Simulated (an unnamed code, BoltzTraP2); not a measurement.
**GeCl2 (invented, started as fluorite): deformation potentials from strained cells**

Wanted: volume and shear deformation potentials of GeCl2 (invented, started as fluorite), with elastic constants from the same runs. The cell was relaxed beforehand at this level; its volume lies 16.2 % over that of the starting entry.

Main program and level: unnamed code; DFT LDA, scalar-relativistic, plane waves, PAW.

## 1. Set-up

Symmetry: Fm-3m, No. 225, cubic system. Conventional cell: a = 6.413 Å, b = 6.413 Å, c = 6.413 Å, α = 90.00°, β = 90.00°, γ = 90.00°. Ge has 8 Cl at 2.78 Å nearest. Cl has 4 Ge at 2.78 Å nearest. Farther neighbours and most contacts between anions are not listed.

As a file:

```cif
data_structure
_symmetry_space_group_name_H-M 'P 1'
_symmetry_Int_Tables_number 1
_cell_length_a 4.5349
_cell_length_b 4.5349
_cell_length_c 4.5349
_cell_angle_alpha 60.000
_cell_angle_beta 60.000
_cell_angle_gamma 60.000
_cell_volume 65.94
loop_
_atom_site_label
_atom_site_type_symbol
_atom_site_fract_x
_atom_site_fract_y
_atom_site_fract_z
_atom_site_occupancy
Ge1 Ge 0.00000 0.00000 0.00000 1
Cl2 Cl 0.25000 0.25000 0.25000 1
Cl3 Cl 0.75000 0.75000 0.75000 1
```

## 2. Tighter thresholds

The runs that follow take small differences, which need a base closer to rest than an ordinary relaxation gives.

Contents of input.yaml:

```yaml
crystal:
  lattice:
    - [0.0, 3.2066287113, 3.2066287113]
    - [3.2066287113, 0.0, 3.2066287113]
    - [3.2066287113, 3.2066287113, 0.0]
  atoms:
    - { symbol: Ge, position: [0.0, 0.0, 0.0] }
    - { symbol: Cl, position: [0.25, 0.25, 0.25] }
    - { symbol: Cl, position: [0.75, 0.75, 0.75] }
kpoints:
  mp_grid: { grid: [8, 8, 8] }
hamiltonian:
  xc: lda
scf:
  occupations: { method: fixed }
output:
  forces: true
  stress: true
  eigenvalues: true
relax:
  adjacent_minimum: "off"
  f_tol: 0.001
  max_steps: 60
  cell: { stress_tol: 0.01 }
```

Run with:

```
dft run input.yaml --threads 2 --pin off --max-ram 5120MiB --backend cpu --events-out ev --progress --plain --runs-dir out
```

Numbers of over 12 decimals in the logs are rounded to 6 here.

What it wrote:

```text
Engine: dft, aarch64-unknown-linux-gnu
Pseudopotentials: kind: paw
Pseudopotential: Ge, paw, valence charge 14, recommended cutoff 420 eV (normal), Ge.paw
Pseudopotential: Cl, paw, valence charge 7, recommended cutoff 420 eV (normal), Cl.paw
Functional definition: SPW92
  exchange = slater_x
  correlation = pw_c
Crystal: 3 atoms, lattice volume = 65.944 Å³
Basis set: ecut = 420 eV, 1243 PW (Γ)
[...]
F+E_penalty+E_count = -6305.79635586 eV   max|allowed force component| = 4.318e-17 eV/Å   (the final SCF, on the basis selected at the relaxed cell)
  cell:  # Å, volume = 65.9441 Å³
    - [0.0, 3.2066287113, 3.2066287113]
    - [3.2066287113, 0.0, 3.2066287113]
    - [3.2066287113, 3.2066287113, 0.0]
  atoms:
    - { symbol: Ge, position: [0.0, 0.0, 0.0] }
    - { symbol: Cl, position: [0.25, 0.25, 0.25] }
    - { symbol: Cl, position: [0.750000, 0.750000, 0.750000] }
[key lines of the parts left out:]
SCF converged after 6 iterations
Free energy (F): -6305.796356 eV
Fermi energy:    4.646108 eV
P = ⅓ Tr σ = -0.0021 GPa (-0.021 kbar)
```

The job ended after 2.7 s (2 threads of Arm Neoverse V1, shared host; peak memory 0.33 GiB).

Little changed from the start: no atom moved by 0.005 Å and no cell edge by 0.1 %.

This step gave:

* free energy: -6305.7964 eV
* pressure: -0.002068 GPa
* energy per atom: -2101.9321 eV
* volume per atom: 21.98 Å³
* VBM k: 0, 0, -0.5
* CBM k: 0, 0.25, 0.25
* gap on the ground-state mesh: 2.277 eV
* direct gap on the ground-state mesh: 3.159 eV

## 3. Effective masses

Central differences along 13 directions give the curvature at each extremum. Two step lengths are used, which the caption names.

input.yaml, the sections that differ from step 2:

```yaml
scf:
  occupations: { method: gaussian, width: 0.01 }
  n_extra_bands: 9
output:
  eigenvalues: true
  eigenstates:
    kpoints:
      - [0.0, 0.212619135, 0.212619135]
      - [0.0, 0.216701942, 0.216701942]
      - [0.004082806, 0.212619135, 0.216701942]
      - [0.004082806, 0.216701942, 0.212619135]
      - [0.00288698, 0.215506115, 0.218393095]
      - [-0.00288698, 0.215506115, 0.212619135]
      - [0.00288698, 0.218393095, 0.215506115]
      - [-0.00288698, 0.212619135, 0.215506115]
      [... 151 more points cut here ...]
checkpoint:
  read: start.run
  write: ck
  compress: false
  write_wavefunctions: false
  write_every: 100000
# crystal, kpoints, hamiltonian: as in step 2
# relax: removed
```

What it wrote:

```text
[...]
Crystal: 3 atoms, lattice volume = 65.944 Å³
Basis set: ecut = 420 eV, 1243 PW (Γ)
Bands: 23, of which v1, the nominal top of the filled ones, is band 14 counted from 1 (13 counted from 0)
Symmetry: 48 space group operations
[...]
k-points: 29 of 512
[...]
--- Band table (eV; the first three rows and the last of 29) ---
  k-point 0: bands = [... 10 lower, 1.5708, 2.9622, 2.9622, 2.9622, 7.1973, 7.1973, 7.1973, 12.3936, ... 5 higher]
  k-point 1: bands = [... 10 lower, 1.5493, 2.8709, 2.8709, 3.4974, 7.3242, 7.3887, 7.3887, 12.6695, ... 5 higher]
  k-point 2: bands = [... 10 lower, 1.5151, 2.6417, 2.6417, 4.1817, 7.9085, 7.9085, 7.9665, 13.3557, ... 5 higher]
  k-point 28: bands = [... 10 lower, 1.6938, 3.7669, 4.0742, 4.1647, 9.0499, 9.0887, 9.0887, 12.4259, ... 5 higher]
[key lines of the parts left out:]
SCF converged after 2 iterations
Free energy (F): -6305.796356 eV
Fermi energy:    5.784516 eV
```

Elapsed: 5.1 s, on 2 threads; peak memory 0.36 GiB.

Numbers from this step:

```yaml
gap: 2.255 eV
least_direct_gap_at_the_extrema: 3.159 eV
```

Principal masses from central differences at 0.008 and 0.03 1/Å; none where several bands meet, where no mass tensor could be fitted or where the gap at the point is too small for a parabola. Band extrema:

```tsv
band	point	k1	k2	k3	valleys in the zone	degeneracy	E - E_VBM (eV)	direct gap there (eV)	m1 (m_e)	m2 (m_e)	m3 (m_e)	DOS mass of one valley (m_e)	conductivity mass (m_e)	non-parabolicity (1/eV)
conduction	Γ-X 0.43	0	0.2126	0.2126	6	1	2.255	3.496	0.334	0.334	0.935	0.471	0.426	-
valence	L	0	0	-0.5	4	1	0	4.213	0.898	0.898	1.47	1.06	1.03	-
valence	X	0	-0.5	-0.5	3	1	-0.3228	3.159	0.408	3.68	3.68	1.77	1	-
```

The refined gap is 2.255 eV, 22 meV under the value on the ground-state mesh, which misses an extremum.

## 4. Strained cell: uniform, +0.5 %

Uniform scaling of the cell gives the volume potentials and the stiffness against it.

The cell differs from the one that the last finished run ended in (a 4.535 → 4.558 Å, b 4.535 → 4.558 Å, c 4.535 → 4.558 Å).

Contents of input.yaml:

```yaml
crystal:
  lattice:
    - [0.0, 3.2226618549, 3.2226618549]
    - [3.2226618549, 0.0, 3.2226618549]
    - [3.2226618549, 3.2226618549, 0.0]
  atoms:
    - { symbol: Ge, position: [0.0, 0.0, 0.0] }
    - { symbol: Cl, position: [0.25, 0.25, 0.25] }
    - { symbol: Cl, position: [0.75, 0.75, 0.75] }
kpoints:
  mp_grid: { grid: [6, 6, 6] }
hamiltonian:
  xc: lda
scf:
  occupations: { method: gaussian, width: 0.01 }
  n_extra_bands: 6
output:
  forces: true
  stress: true
  eigenvalues: true
  eigenstates:
    kpoints:
      - [0.0, 0.212619135, 0.212619135]
      - [0.212619135, 0.0, 0.212619135]
      - [0.212619135, 0.212619135, 0.0]
      - [0.0, 0.5, 0.0]
      - [0.5, 0.0, 0.0]
      - [0.0, 0.0, 0.5]
      - [0.5, 0.5, 0.5]
  write_potential: true
  volumetric_format: npy
```

What it wrote:

```text
[...]
Crystal: 3 atoms, lattice volume = 66.938 Å³
Basis set: ecut = 420 eV, 1291 PW (Γ)
Bands: 20, of which v1, the nominal top of the filled ones, is band 14 counted from 1 (13 counted from 0)
Symmetry: 48 space group operations
[...]
k-points: 16 of 216
[...]
k-point 0: bands = [... 10 lower, 1.4515, 2.8121, 2.8121, 2.8121, 7.0200, 7.0200, 7.0200, 12.2459, ... 2 higher]
  k-point 1: bands = [... 10 lower, 1.4182, 2.6596, 2.6596, 3.5757, 7.2754, 7.3474, 7.3474, 12.7075, ... 2 higher]
  k-point 2: bands = [... 10 lower, 1.3902, 2.3335, 2.3335, 4.2374, 8.1344, 8.1344, 8.4496, 13.2992, ... 2 higher]
  k-point 15: bands = [... 10 lower, 2.4867, 3.4125, 3.8413, 4.0475, 8.2249, 9.0584, 9.3204, 12.0819, ... 2 higher]
[key lines of the parts left out:]
SCF converged after 6 iterations
Free energy (F): -6305.793745 eV
Fermi energy:    5.591125 eV
P = ⅓ Tr σ = -0.8119 GPa (-8.119 kbar)
```

Run time: 1.2 s. Hardware: 2 threads; peak memory 0.3 GiB; 2.2 s of CPU time.

From the run's Fermi level; bands 1 to 14 are filled. Levels at the listed points:

```tsv
k1	k2	k3	band 12 (eV)	band 13 (eV)	band 14 (eV)	band 15 (eV)	band 16 (eV)	band 17 (eV)
0	0.2126	0.2126	-2.521	-2.345	-2.345	1.129	2.51	2.51
0.2126	0	0.2126	-2.521	-2.345	-2.345	1.129	2.51	2.51
0.2126	0.2126	0	-2.521	-2.345	-2.345	1.129	2.51	2.51
0	0.5	0	-3.439	-3.439	-1.165	3.042	3.042	3.762
0.5	0	0	-3.439	-3.439	-1.165	3.042	3.042	3.762
0	0	0.5	-3.439	-3.439	-1.165	3.042	3.042	3.762
0.5	0.5	0.5	-3.439	-3.439	-1.165	3.042	3.042	3.762
```

The pressure is -0.81 GPa.

The run ends at a pressure of -0.81 GPa.

## 5. Strained cell: uniform, -0.5 %

The same strain reversed: the difference of the two runs gives the linear term.

The cell differs from the one that the last finished run ended in (a 4.558 → 4.512 Å, b 4.558 → 4.512 Å, c 4.558 → 4.512 Å).

input.yaml: that of step 4 with these lines changed.

```diff
@@ -2,5 +2,5 @@
   lattice:
-    - [0.0, 3.2226618549, 3.2226618549]
-    - [3.2226618549, 0.0, 3.2226618549]
-    - [3.2226618549, 3.2226618549, 0.0]
+    - [0.0, 3.1905955677, 3.1905955677]
+    - [3.1905955677, 0.0, 3.1905955677]
+    - [3.1905955677, 3.1905955677, 0.0]
   atoms:
```

What it wrote:

```text
[...]
Crystal: 3 atoms, lattice volume = 64.960 Å³
Basis set: ecut = 420 eV, 1243 PW (Γ)
Bands: 20, of which v1, the nominal top of the filled ones, is band 14 counted from 1 (13 counted from 0)
Symmetry: 48 space group operations
[...]
k-points: 16 of 216
[...]
k-point 0: bands = [... 10 lower, 1.6927, 3.1155, 3.1155, 3.1155, 7.3769, 7.3769, 7.3769, 12.5439, ... 2 higher]
  k-point 1: bands = [... 10 lower, 1.6577, 2.9539, 2.9539, 3.9451, 7.6561, 7.7189, 7.7189, 13.0317, ... 2 higher]
  k-point 2: bands = [... 10 lower, 1.6288, 2.6089, 2.6089, 4.6598, 8.5505, 8.5505, 8.9210, 13.7015, ... 2 higher]
  k-point 15: bands = [... 10 lower, 2.7818, 3.8096, 4.1940, 4.4105, 8.7122, 9.4760, 9.8268, 12.5218, ... 2 higher]
[key lines of the parts left out:]
SCF converged after 6 iterations
Free energy (F): -6305.793697 eV
Fermi energy:    5.991753 eV
P = ⅓ Tr σ = 0.8640 GPa (8.640 kbar)
```

Run time: 1.2 s. Hardware: 2 threads; peak memory 0.3 GiB.

From the run's Fermi level; bands 1 to 14 are filled. Levels at the listed points:

```tsv
k1	k2	k3	band 12 (eV)	band 13 (eV)	band 14 (eV)	band 15 (eV)	band 16 (eV)	band 17 (eV)
0	0.2126	0.2126	-2.552	-2.423	-2.423	1.094	2.522	2.522
0.2126	0	0.2126	-2.552	-2.423	-2.423	1.094	2.522	2.522
0.2126	0.2126	0	-2.552	-2.423	-2.423	1.094	2.522	2.522
0	0.5	0	-3.575	-3.575	-1.121	3.095	3.095	3.907
0.5	0	0	-3.575	-3.575	-1.121	3.095	3.095	3.907
0	0	0.5	-3.575	-3.575	-1.121	3.095	3.095	3.907
0.5	0.5	0.5	-3.575	-3.575	-1.121	3.095	3.095	3.907
```

The pressure is 0.86 GPa.

The run ends at a pressure of 0.86 GPa.

## 6. Strained cell: along z, +0.5 %

A stretch along z lowers the symmetry: it can split degenerate edges and shift valleys on the z axis against those on x and y.

The cell differs from the one that the last finished run ended in (a 4.512 → 4.546 Å, b 4.512 → 4.546 Å, c 4.512 → 4.535 Å).

input.yaml: that of step 5 with these lines changed.

```diff
@@ -2,5 +2,5 @@
   lattice:
-    - [0.0, 3.1905955677, 3.1905955677]
-    - [3.1905955677, 0.0, 3.1905955677]
-    - [3.1905955677, 3.1905955677, 0.0]
+    - [0.0, 3.2066287113, 3.2226618549]
+    - [3.2066287113, 0.0, 3.2226618549]
+    - [3.2066287113, 3.2066287113, 0.0]
   atoms:
```

What it wrote:

```text
[...]
Crystal: 3 atoms, lattice volume = 66.274 Å³
Basis set: ecut = 420 eV, 1275 PW (Γ)
Bands: 20, of which v1, the nominal top of the filled ones, is band 14 counted from 1 (13 counted from 0)
Symmetry: 16 space group operations
[...]
k-points: 30 of 216
[...]
k-point 0: bands = [... 10 lower, 1.5492, 2.8705, 2.9329, 2.9329, 7.1337, 7.1337, 7.1470, 12.3177, ... 2 higher]
  k-point 1: bands = [... 10 lower, 1.5032, 2.7388, 2.7740, 3.6973, 7.4006, 7.4639, 7.4775, 12.7886, ... 2 higher]
  k-point 2: bands = [... 10 lower, 1.4722, 2.4151, 2.4336, 4.3761, 8.2619, 8.2821, 8.6050, 13.4310, ... 2 higher]
  k-point 29: bands = [... 10 lower, 3.1076, 3.8823, 3.8823, 4.2371, 7.4202, 9.8872, 9.8872, 11.7736, ... 2 higher]
[key lines of the parts left out:]
SCF converged after 6 iterations
Free energy (F): -6305.795719 eV
Fermi energy:    5.719940 eV
P = ⅓ Tr σ = -0.2770 GPa (-2.770 kbar)
```

Run time: 2.1 s. Hardware: 2 threads; peak memory 0.33 GiB; 3.9 s of CPU time.

From the run's Fermi level; bands 1 to 14 are filled. Levels at the listed points:

```tsv
k1	k2	k3	band 12 (eV)	band 13 (eV)	band 14 (eV)	band 15 (eV)	band 16 (eV)	band 17 (eV)
0	0.2126	0.2126	-2.527	-2.406	-2.345	1.114	2.522	2.528
0.2126	0	0.2126	-2.527	-2.406	-2.345	1.114	2.522	2.528
0.2126	0.2126	0	-2.531	-2.352	-2.352	1.134	2.503	2.503
0	0.5	0	-3.484	-3.477	-1.147	3.052	3.075	3.813
0.5	0	0	-3.484	-3.477	-1.147	3.052	3.075	3.813
0	0	0.5	-3.484	-3.477	-1.147	3.052	3.075	3.813
0.5	0.5	0.5	-3.484	-3.477	-1.147	3.052	3.075	3.813
```

At this level the gap is 2.29 eV on the k-mesh of the self-consistent run, which can miss the band edges.

## 7. Strained cell: along z, -0.5 %

The same strain reversed: the difference of the two runs gives the linear term.

The cell differs from the one that the last finished run ended in (a 4.546 → 4.524 Å, b 4.546 → 4.524 Å, γ 59.8 → 60.2°).

input.yaml: that of step 6 with these lines changed.

```diff
@@ -2,4 +2,4 @@
   lattice:
-    - [0.0, 3.2066287113, 3.2226618549]
-    - [3.2066287113, 0.0, 3.2226618549]
+    - [0.0, 3.2066287113, 3.1905955677]
+    - [3.2066287113, 0.0, 3.1905955677]
     - [3.2066287113, 3.2066287113, 0.0]
```

What it wrote:

```text
[...]
Crystal: 3 atoms, lattice volume = 65.614 Å³
Basis set: ecut = 420 eV, 1243 PW (Γ)
Bands: 20, of which v1, the nominal top of the filled ones, is band 14 counted from 1 (13 counted from 0)
Symmetry: 16 space group operations
[...]
k-points: 30 of 216
[...]
k-point 0: bands = [... 10 lower, 1.6207, 2.9920, 2.9920, 3.0557, 7.2484, 7.2615, 7.2615, 12.4185, ... 2 higher]
  k-point 1: bands = [... 10 lower, 1.5824, 2.8370, 2.8720, 3.8205, 7.5273, 7.5885, 7.6007, 12.8969, ... 2 higher]
  k-point 2: bands = [... 10 lower, 1.5517, 2.5066, 2.5257, 4.5168, 8.4002, 8.4211, 8.7621, 13.5652, ... 2 higher]
  k-point 29: bands = [... 10 lower, 3.1740, 3.9792, 3.9792, 4.4116, 7.5458, 10.0813, 10.0813, 11.9208, ... 2 higher]
[key lines of the parts left out:]
SCF converged after 6 iterations
Free energy (F): -6305.795713 eV
Fermi energy:    5.850388 eV
P = ⅓ Tr σ = 0.2816 GPa (2.816 kbar)
```

The job ended after 1.9 s (2 threads; peak memory 0.32 GiB; 3.6 s of CPU time).

From the run's Fermi level; bands 1 to 14 are filled. Levels at the listed points:

```tsv
k1	k2	k3	band 12 (eV)	band 13 (eV)	band 14 (eV)	band 15 (eV)	band 16 (eV)	band 17 (eV)
0	0.2126	0.2126	-2.537	-2.413	-2.352	1.119	2.515	2.52
0.2126	0	0.2126	-2.537	-2.413	-2.352	1.119	2.515	2.52
0.2126	0.2126	0	-2.533	-2.407	-2.407	1.099	2.539	2.539
0	0.5	0	-3.526	-3.519	-1.13	3.072	3.096	3.864
0.5	0	0	-3.526	-3.519	-1.13	3.072	3.096	3.864
0	0	0.5	-3.526	-3.519	-1.13	3.072	3.096	3.864
0.5	0.5	0.5	-3.526	-3.519	-1.13	3.072	3.096	3.864
```

The run ends at a pressure of 0.28 GPa.

[end of part 1 of 2]

[Launcher and loader lines and one remark on files are left out of these logs.]

[Logs are printed without paths, hosts, clocks, repeated set-up lines and the standing remarks that a program may print on its own settings, such as how far it seeks lower states.]

[Hosts, paths, dates, database ids (printed as entryN), source tags and the programs' standing remarks are cut or masked in the printed files.]
